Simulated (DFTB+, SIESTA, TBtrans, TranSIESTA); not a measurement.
# H2 in line between two C chains (relaxed at zero bias, lead layers held): electron transport, part 3 of 6

Aim: how much does the transmission of H2 in line between two C chains (relaxed at zero bias, lead layers held) hang on the level of theory, and what does each level cost? The current runs along the third cell vector; the first and last atoms are layers of the leads.

SIESTA 5.4.2, TranSIESTA 5.4.2, TBtrans 5.4.2, DFTB+ 25.1 with libNEGF and DFTB+ 25.1; PBE, numerical atomic orbitals (DZP), PseudoDojo norm-conserving files converted to PSML; other levels are named step by step (the session's first sound run).

So far, transmission at the Fermi level: step 5 (transmission at zero bias, case PBE, DZP) 0.0868. Also open channels of the lead: step 5 2.00.

### Step 6. Self-consistent junction under bias, bias 0.5 V

This step: PBE, numerical atomic orbitals (DZP), PseudoDojo norm-conserving files converted to PSML; open system by non-equilibrium Green functions (TranSIESTA 5.4.2).

The lower lead's level is set to +0.25 eV and the upper one's to -0.25 eV. The run starts from the density of the voltage before, since a large jump in bias often fails to converge.

DEV.fdf

```
SystemLabel DEV
NumberOfAtoms 18
NumberOfSpecies 2
%block ChemicalSpeciesLabel
  1 6 C
  2 1 H
%endblock ChemicalSpeciesLabel
LatticeConstant 1.0 Ang
%block LatticeVectors
  9.000000 0.000000 0.000000
  0.000000 9.000000 0.000000
  0.000000 0.000000 21.787000
%endblock LatticeVectors
AtomicCoordinatesFormat Ang
%block AtomicCoordinatesAndAtomicSpecies
  4.500000 4.500000 0.640000 1
  4.500000 4.500000 1.920000 1
  4.500000 4.500000 3.200000 1
  4.500000 4.500000 4.480000 1
  4.500000 4.500000 5.760000 1
  4.500000 4.500000 7.040000 1
  4.500000 4.500000 8.296975 1
  4.500000 4.500000 9.489275 1
  4.500000 4.500000 10.464147 2
  4.500000 4.500000 11.322865 2
  4.500000 4.500000 12.297730 1
  4.500000 4.500000 13.490030 1
  4.500000 4.500000 14.747000 1
  4.500000 4.500000 16.027000 1
  4.500000 4.500000 17.307000 1
  4.500000 4.500000 18.587000 1
  4.500000 4.500000 19.867000 1
  4.500000 4.500000 21.147000 1
%endblock AtomicCoordinatesAndAtomicSpecies
XC.Functional GGA
XC.Authors PBE
PAO.BasisSize DZP
PAO.EnergyShift 0.01 Ry
PAO.SplitNorm 0.15
Mesh.Cutoff 250 Ry
ElectronicTemperature 300 K
Spin non-polarized
MaxSCFIterations 120
SCF.MustConverge true
SCF.DM.Tolerance 0.002
SCF.H.Tolerance 0.03 eV
TS.SCF.DM.Tolerance 0.0001
TS.SCF.H.Tolerance 3.675e-04 Ry
SCF.Mixer.Method Pulay
SCF.Mixer.Weight 0.1
SCF.Mixer.History 4
WriteMullikenPop 1
%block kgrid.MonkhorstPack
  1 0 0 0.0
  0 1 0 0.0
  0 0 7 0.0
%endblock kgrid.MonkhorstPack
%block TS.Elecs
  Left
  Right
%endblock TS.Elecs
%block TS.Elec.Left
  HS ELEC.TSHS
  DM-init bulk
  chemical-potential Left
  semi-inf-direction -A3
  electrode-position 1
  bulk true
  Eta 0.0001 eV
  Out-of-core true
  tbt.Out-of-core false
%endblock TS.Elec.Left
%block TS.Elec.Right
  HS ELEC.TSHS
  DM-init bulk
  chemical-potential Right
  semi-inf-direction +A3
  electrode-position end -1
  bulk true
  Eta 0.0001 eV
  Out-of-core true
  tbt.Out-of-core false
%endblock TS.Elec.Right
%block TS.ChemPots
  Left
  Right
%endblock TS.ChemPots
%block TS.ChemPot.Left
  mu V/2
  contour.eq
    begin
      C-Left
      T-Left
    end
%endblock TS.ChemPot.Left
%block TS.Contour.C-Left
  part circle
  from -30.0 eV + V/2 to -10 kT + V/2
  points 25
  method g-legendre
%endblock TS.Contour.C-Left
%block TS.Contour.T-Left
  part tail
  from prev to inf
  points 10
  method g-fermi
%endblock TS.Contour.T-Left
%block TS.ChemPot.Right
  mu -V/2
  contour.eq
    begin
      C-Right
      T-Right
    end
%endblock TS.ChemPot.Right
%block TS.Contour.C-Right
  part circle
  from -30.0 eV - V/2 to -10 kT - V/2
  points 25
  method g-legendre
%endblock TS.Contour.C-Right
%block TS.Contour.T-Right
  part tail
  from prev to inf
  points 10
  method g-fermi
%endblock TS.Contour.T-Right
TS.Elecs.Neglect.Principal true
TS.Contours.Eq.Pole 2.5 eV
%block TS.Contours.nEq
  neq
%endblock TS.Contours.nEq
%block TS.Contour.nEq.neq
  part line
  from -|V|/2 - 5 kT to |V|/2 + 5 kT
  delta 0.02 eV
  method mid-rule
%endblock TS.Contour.nEq.neq
Diag.ParallelOverK true
SaveElectrostaticPotential true
DM.UseSaveDM true
SolutionMethod transiesta
TS.Voltage 0.5 eV
TS.SCF.dQ.Converge false
TS.Contours.nEq.Eta 0.005 eV
```

The run is started by

```bash
$ OMP_NUM_THREADS=1 siesta DEV.fdf > dzp.scf0.5.out
```

Output:

```text
[set-up: chosen lines alone; mixer, timer, moment and ruler lines and repeats of a warning are left out throughout]
                           *  WELCOME TO SIESTA  *
reinit: Reading from file DEV.fdf
reinit: System Label: DEV
# WARNING: This information might be incomplete!
siesta: System type = chain
initatomlists: Number of atoms, orbitals, and projectors:     18   218   138
redata: Spin configuration                          = none
redata: Mesh Cutoff                                 =   250.0000 Ry
redata: Max. number of SCF Iter                     =      120
Total number of electrons:    66.000000
siesta: k-grid: Number of k-points = 4
ts: Voltage                                         =    0.5000 Volts
ts: Electronic temperature                          =  300.000000 K
ts: Solution method                                 =    BTD
ts:           >> Electrodes <<
ts: >> Left
ts:   Semi-infinite direction for electrode         = negative wrt. E3
ts:   Chemical shift                                =    0.250000 eV
ts:   Electronic temperature                        =  300.000000 K
ts:   Bulk H, S in electrode region                 =    T
ts: >> Right
ts:   Semi-infinite direction for electrode         = positive wrt. E3
ts:   Chemical shift                                =   -0.250000 eV
ts:   Electronic temperature                        =  300.000000 K
ts:   Bulk H, S in electrode region                 =    T
ts:            >> Residual contour <<
ts:    Number of poles                              =   16
ts:    Number of poles                              =   16
ts:          >> Equilibrium contour <<
ts:         >> non-Equilibrium contour <<
 Left principal cell is perfect!
 Right principal cell is perfect!
Attempting to read DM, EDM from TSDE file... Succeeded...
                     *  WELCOME TO TRANSIESTA  *
InitMesh: MESH = 90 x 90 x 216 = 1749600
InitMesh: Mesh cutoff (required, used) =   250.000   271.653 Ry
[...]
transiesta: Charge distribution, target =     66.00000
Total charge                  [Q]  :     65.99239
Device                        [D]  :     16.55912
Left                          [E1] :    22.36469
Left                 / device [C1] :     1.53429
Right                         [E2] :    22.36469
Right                / device [C2] :     1.53429
Other                         [O]  :      1.63531
Excess charge                [dQ]  : -7.61009E-03
ts-q:         D        E1        C1        E2        C2         dQ
ts-q:    16.508    22.365     1.572    22.365     1.116 -0.440E+00
[...]
iscf     Eharris(eV)        E_KS(eV)     FreeEng(eV)     dDmax    Ef(eV) dHmax(eV)
ts-scf:    1    -3828.426527    -3843.626916    -3843.626916  0.690995 -4.823725 10.181578
ts-q:    17.192    22.365     0.970    22.365     1.470 -0.389E-02
ts-scf:    2    -3826.913253    -3845.700790    -3845.700790  2.085329 -4.823725 12.440114
ts-q:    17.354    22.365     1.573    22.365     1.529  0.821E+00
ts-scf:    3    -3879.957413    -3867.525696    -3867.525696  1.188318 -4.823725  7.231410
ts-q:    17.018    22.365     1.565    22.365     1.547  0.495E+00
ts-scf:    4    -3858.331418    -3862.954408    -3862.954408  0.410268 -4.823725  5.217820
ts-q:    16.445    22.365     1.504    22.365     1.500 -0.187E+00
ts-scf:    5    -3838.685757    -3851.523052    -3851.523052  0.675176 -4.823725  1.610407
ts-q:    16.656    22.365     1.553    22.365     1.543  0.117E+00
ts-scf:    6    -3862.267172    -3857.025360    -3857.025360  0.175207 -4.823725  0.994469
ts-q:    16.508    22.365     1.534    22.365     1.515 -0.784E-01
ts-scf:    7    -3849.991672    -3853.573433    -3853.573433  0.125116 -4.823725  0.731275
ts-q:    16.583    22.365     1.540    22.365     1.534  0.225E-01
ts-scf:    8    -3857.159641    -3855.379845    -3855.379845  0.072702 -4.823725  0.371285
ts-q:    16.558    22.365     1.539    22.365     1.529 -0.945E-02
ts-scf:    9    -3854.250102    -3854.818458    -3854.818458  0.028583 -4.823725  0.031510
ts-q:    16.560    22.365     1.539    22.365     1.529 -0.692E-02
ts-scf:   10    -3854.912047    -3854.865262    -3854.865262  0.003033 -4.823725  0.007578
ts-q:    16.560    22.365     1.539    22.365     1.529 -0.720E-02
ts-scf:   11    -3854.857321    -3854.861294    -3854.861294  0.000249 -4.823725  0.005527
ts-q:    16.560    22.365     1.539    22.365     1.529 -0.762E-02
ts-scf:   12    -3854.858221    -3854.859765    -3854.859765  0.002244 -4.823725  0.002492
ts-q:    16.560    22.365     1.539    22.365     1.529 -0.745E-02
ts-scf:   13    -3854.866657    -3854.863198    -3854.863198  0.000546 -4.823725  0.000689
ts-q:    16.560    22.365     1.539    22.365     1.529 -0.750E-02
ts-scf:   14    -3854.860721    -3854.861963    -3854.861963  0.000170 -4.823725  0.001022
ts-q:    16.560    22.365     1.539    22.365     1.529 -0.756E-02
ts-scf:   15    -3854.859820    -3854.860885    -3854.860885  0.000118 -4.823725  0.001367
ts-q:    16.560    22.365     1.539    22.365     1.529 -0.745E-02
ts-scf:   16    -3854.864750    -3854.862819    -3854.862819  0.000174 -4.823725  0.000573
ts-q:    16.560    22.365     1.539    22.365     1.529 -0.747E-02
ts-scf:   17    -3854.861936    -3854.862377    -3854.862377  0.000068 -4.823725  0.000302
SCF Convergence by DM+H criterion
max |DM_out - DM_in|         :     0.0000680840
max |H_out - H_in|      (eV) :     0.0003020744
     Q(TS) - Q(dev)          :    -0.0074728277
SCF cycle converged after 17 iterations
[...]
siesta: E_KS(eV) =            -2626.3527
[...]
Max    4.311860    constrained
[...]
Max    1.169785    constrained
[...]
transiesta: Charge distribution, target =     66.00000
Total charge                  [Q]  :     65.99253
Device                        [D]  :     16.55991
Left                          [E1] :    22.36469
Left                 / device [C1] :     1.53890
Right                         [E2] :    22.36469
Right                / device [C2] :     1.52904
Other                         [O]  :      1.63531
Excess charge                [dQ]  : -7.47283E-03
[...]
siesta: Final energy (eV):
siesta:  Band Struct. =    -866.597167
siesta:       Kinetic =    1796.207901
siesta:       Hartree =    3472.905587
siesta:         Edftu =       0.000000
siesta:       Eso     =       0.000000
siesta:    Ext. field =       0.000000
siesta:         Exch. =    -862.333296
siesta:         Corr. =     -77.762986
siesta:     Bulk bias =       0.000000
siesta:   Exch.-corr. =    -940.096282
siesta:  Ion-electron =   -8580.944405
siesta:       Ion-ion =    1625.574472
siesta:       Ekinion =       0.000000
siesta: D3 dispersion =       0.000000
siesta:         Total =   -2626.352726
ts:         E-dN  =      -0.086997
ts:     Band Stru =    -268.344692
ts:       Kinetic =     505.865032
ts:      Ion-elec =   -8519.111187
ts:         Total =   -3854.862377
siesta:         Fermi =      -4.823725
siesta: Atomic forces (eV/Ang):
siesta:      1    0.000000   -0.000000   -0.446521
siesta:      2   -0.000000   -0.000000   -0.013311
siesta:      3    0.000000    0.000000    0.024827
siesta:      4   -0.000000   -0.000000   -0.046183
siesta:      5   -0.000000    0.000000   -0.330461
siesta:      6   -0.000000   -0.000000   -3.335477
siesta:      7   -0.000000   -0.000000   -1.169785
siesta:      8    0.000000    0.000000    0.132135
siesta:      9   -0.000000    0.000000   -0.115110
siesta:     10   -0.000000    0.000000   -0.110114
siesta:     11   -0.000000    0.000000    0.115264
siesta:     12    0.000000    0.000000    1.033839
siesta:     13    0.000000   -0.000000    4.311860
siesta:     14    0.000000   -0.000000    0.267694
siesta:     15    0.000000    0.000000    0.037679
siesta:     16   -0.000000   -0.000000    0.009055
siesta:     17   -0.000000   -0.000000   -0.028067
siesta:     18   -0.000000    0.000000   -0.490222
siesta: ----------------------------------------
siesta:    Tot    0.000000   -0.000000   -0.152898
[...]
WARNING: BASIS_ENTHALPY and BASIS_HARRIS_ENTHALPY files are deprecated. They will be removed in future releases.
[...]
Mulliken Atomic Populations:
Atom #   charge [q] valence [e]  Species
     1     0.000024    3.999976  C
     2    -0.000048    4.000048  C
     3     0.000015    3.999985  C
     4    -0.000168    4.000168  C
     5    -0.003421    4.003421  C
     6     0.051806    3.948194  C
     7     0.038930    3.961070  C
     8     0.223669    3.776331  C
     9    -0.334883    1.334883  H
    10    -0.325423    1.325423  H
    11     0.257855    3.742145  C
    12     0.045977    3.954023  C
    13     0.052540    3.947460  C
    14     0.000282    3.999718  C
    15     0.000325    3.999675  C
    16     0.000015    3.999985  C
    17    -0.000048    4.000048  C
    18     0.000024    3.999976  C
--------------------
 Total     0.007473
[...]
dhscf: Vacuum level (max, mean) =    0.141763   -0.139834 eV
[...]
InitMesh               1       0.026       0.026     0.04
[...]
Job completed
Job completed
```

Run time: 62 s. Hardware: 1 MPI rank of Intel Xeon at 2.70GHz, shared host; peak memory 0.42 GiB.

This step gave:

| Property | Result |
| --- | --- |
| excess charge of the open region | -0.00747 e |

Electrostatic, mean over the points within 1.5 Å of the atoms' projections. Potential energy less that at 0 V, bias 0.5 V against z:

z (Å), potential energy less that at 0 V, bias 0.5 V (eV) and a bar from the least value:
```
        0      0.250 ##############################
        1      0.239 #############################
        2      0.228 #############################
        3      0.219 ############################
        4      0.212 ############################
        5      0.209 ############################
        6      0.220 ############################
        7      0.249 ##############################
        8      0.219 ############################
        9      0.202 ###########################
       10      0.143 #######################
       11     -0.022 #############
       12     -0.168 #####
       13     -0.199 ###
       14     -0.234 #
       15     -0.244 
       16     -0.217 ##
       17     -0.211 ##
       18     -0.215 ##
       19     -0.223 #
       20     -0.233 #
       21     -0.244
```

The open region is not held to a fixed charge; it ends 0.0075 electron under neutrality, which is small.

### Step 7. Transmission and current under bias, case PBE, DZP, bias 0.5 V

This step: PBE, numerical atomic orbitals (DZP), PseudoDojo norm-conserving files converted to PSML; open system by non-equilibrium Green functions (TBtrans 5.4.2).

The transmission is formed anew from the Hamiltonian under bias, and the current is its integral weighted by the difference of the leads' Fermi functions.

TBT.fdf

```
TS.Voltage 0.5 eV
%block TBT.k
  1 0 0 0.0
  0 1 0 0.0
  0 0 1 0.0
%endblock TBT.k
%block TBT.Contour.line
  from -2.0125 eV to 2.0125 eV
  delta 0.025 eV
  method mid-rule
%endblock TBT.Contour.line
TBT.T.Bulk true
TBT.DOS.Gf true
TBT.T.Eig 3
TBT.Elecs.Eta 0.0001 eV
TBT.DOS.A true
TBT.Current.Orb true
%include DEV.fdf
```

The run is started by

```bash
$ OMP_NUM_THREADS=1 tbtrans TBT.fdf > dzp.tbt0.5.out
```

Output:

```text
[set-up: chosen lines alone; mixer, timer, moment and ruler lines and repeats of a warning are left out throughout]
                           *  WELCOME TO TBtrans  *
reinit: Reading from file TBT.fdf
reinit: System Label: DEV
tbt: Number of transport k-points = 1
tbt: Electronic temperature (reference)             =  300.0000 K
tbt: Voltage                                        =    0.5000 Volts
tbt:           >> Electrodes <<
tbt: >> Left
tbt:   Chemical shift                               =    0.250000 eV
tbt:   Electronic temperature                       =  300.000000 K
tbt:   Electrode self-energy imaginary Eta          =  0.1000E-03 eV
tbt: >> Right
tbt:   Chemical shift                               =   -0.250000 eV
tbt:   Electronic temperature                       =  300.000000 K
tbt:   Electrode self-energy imaginary Eta          =  0.1000E-03 eV
ts:              >> TBtrans contour <<
 Left principal cell is perfect!
 Right principal cell is perfect!
Region (6): [A]-device
  [ 7 -- 12 ]
  [ 1 -- 6 ]
  [ 7 -- 12 ]
  [ 13 -- 18 ]
  [ 7 -- 12 ]
Region (2): [TRI] device region
tbt: [memory] sum of electrode and sparse: 1.110 MB
tbt: Estimated file size of DEV.TBT.nc: 2.496 MB
[...]
Currents (ensure entire Fermi function window):
Left -> Right, V [V] / I [A]: 0.500000     V / 0.167977E-05 A
Left -> Right, V [V] / P [W]: 0.500000     V / -.409669E-06 W
```

Elapsed: 14 s, on 1 MPI rank; peak memory 0.18 GiB.

Numbers from this step:

```yaml
transmission_at_the_fermi_level: 0.08667
current: 3.36e-6 A, both spins
```

One spin; bias 0.5 V. The transmission by energy, zero at the mean Fermi level:

| energy (eV) | transmission |
| --- | --- |
| -2.000 | 0.0482 |
| -1.900 | 0.0498 |
| -1.800 | 0.0515 |
| -1.700 | 0.0531 |
| -1.600 | 0.0548 |
| -1.500 | 0.0565 |
| -1.400 | 0.0583 |
| -1.300 | 0.0601 |
| -1.200 | 0.0619 |
| -1.100 | 0.0638 |
| -1.000 | 0.0656 |
| -0.900 | 0.0676 |
| -0.800 | 0.0696 |
| -0.700 | 0.0716 |
| -0.600 | 0.0736 |
| -0.500 | 0.0757 |
| -0.400 | 0.0778 |
| -0.300 | 0.0800 |
| -0.200 | 0.0822 |
| -0.100 | 0.0844 |
| 0.000 | 0.0867 |
| 0.100 | 0.0890 |
| 0.200 | 0.0914 |
| 0.300 | 0.0938 |
| 0.400 | 0.0962 |
| 0.500 | 0.0988 |
| 0.600 | 0.101 |
| 0.700 | 0.104 |
| 0.800 | 0.107 |
| 0.900 | 0.109 |
| 1.000 | 0.112 |
| 1.100 | 0.115 |
| 1.200 | 0.118 |
| 1.300 | 0.121 |
| 1.400 | 0.124 |
| 1.500 | 0.127 |
| 1.600 | 0.130 |
| 1.700 | 0.134 |
| 1.800 | 0.137 |
| 1.900 | 0.141 |
| 2.000 | 0.144 |

The current is 3.36 μA for both spins, so I/V is 0.0867 G0. TBtrans prints one spin, half of that. By hand: Landauer's sum over the window from -0.25 to 0.25 eV: T at five even points is 0.0810, 0.0838, 0.0867, 0.0896, 0.0926, Simpson's rule gives a mean of 0.0867, and I ≈ 77.48 µS × 0.0867 × 0.5 V = 3.36 μA, with sharp Fermi edges.

### Step 8. The open system under bias, bias 1 V

This step: PBE, numerical atomic orbitals (DZP), PseudoDojo norm-conserving files converted to PSML; open system by non-equilibrium Green functions (TranSIESTA 5.4.2).

The bias moves on to 1 V from the last converged density.

Edit DEV.fdf of step 6 so:

```diff
@@ -142,3 +142,3 @@
 SolutionMethod transiesta
-TS.Voltage 0.5 eV
+TS.Voltage 1.0 eV
 TS.SCF.dQ.Converge false
```

The run is started by

```bash
$ OMP_NUM_THREADS=1 siesta DEV.fdf > dzp.scf1.out
```

Output:

```text
[...]
initatomlists: Number of atoms, orbitals, and projectors:     18   218   138
siesta: k-grid: Number of k-points = 4
ts: Voltage                                         =    1.0000 Volts
Attempting to read DM, EDM from TSDE file... Succeeded...
InitMesh: MESH = 90 x 90 x 216 = 1749600
[...]
iscf     Eharris(eV)        E_KS(eV)     FreeEng(eV)     dDmax    Ef(eV) dHmax(eV)
[...]
ts-scf:   13    -3854.839306    -3854.837485    -3854.837485  0.000444 -4.823725  0.001805
ts-q:    16.562    22.365     1.543    22.365     1.523 -0.747E-02
[...]
ts-q:    16.562    22.365     1.543    22.365     1.523 -0.744E-02
ts-scf:   16    -3854.839946    -3854.838480    -3854.838480  0.000098 -4.823725  0.000403
[...]
SCF Convergence by DM+H criterion
max |DM_out - DM_in|         :     0.0000975072
max |H_out - H_in|      (eV) :     0.0004027759
     Q(TS) - Q(dev)          :    -0.0074352111
SCF cycle converged after 16 iterations
Total charge                  [Q]  :     65.99256
Excess charge                [dQ]  : -7.43521E-03
siesta:         Total =   -2626.328829
siesta:         Fermi =      -4.823725
dhscf: Vacuum level (max, mean) =    0.391765   -0.139780 eV
Job completed
```

Wall time 71 s (1 MPI rank); peak memory 0.42 GiB.

This step gave:

| Property | Result |
| --- | --- |
| excess charge of the open region | -0.00744 e |

Electrostatic, mean over the points within 1.5 Å of the atoms' projections. Table of potential energy less that at 0 V, bias 1 V by z:

z (Å), potential energy less that at 0 V, bias 1 V (eV) and a bar from the least value:
```
        0      0.500 ##############################
        1      0.478 #############################
        2      0.457 #############################
        3      0.438 ############################
        4      0.423 ############################
        5      0.419 ############################
        6      0.440 ############################
        7      0.499 ##############################
        8      0.436 ############################
        9      0.402 ###########################
       10      0.286 ########################
       11     -0.042 ##############
       12     -0.337 #####
       13     -0.401 ###
       14     -0.470 #
       15     -0.488 
       16     -0.434 ##
       17     -0.422 ##
       18     -0.430 ##
       19     -0.446 #
       20     -0.466 #
       21     -0.487
```

The open region is not held to a fixed charge; it ends 0.0074 electron under neutrality, which is small.

[end of part 3 of 6]

[Logs are printed without paths, hosts, clocks, repeated set-up lines and the standing remarks that a program may print on its own settings, such as how far it seeks lower states.]

[Hosts, paths, dates, database ids (printed as entryN), source tags and the programs' standing remarks are cut or masked in the printed files.]

[The hand estimate by Mott's formula is printed only where it lies within 25 % of the full integral.]
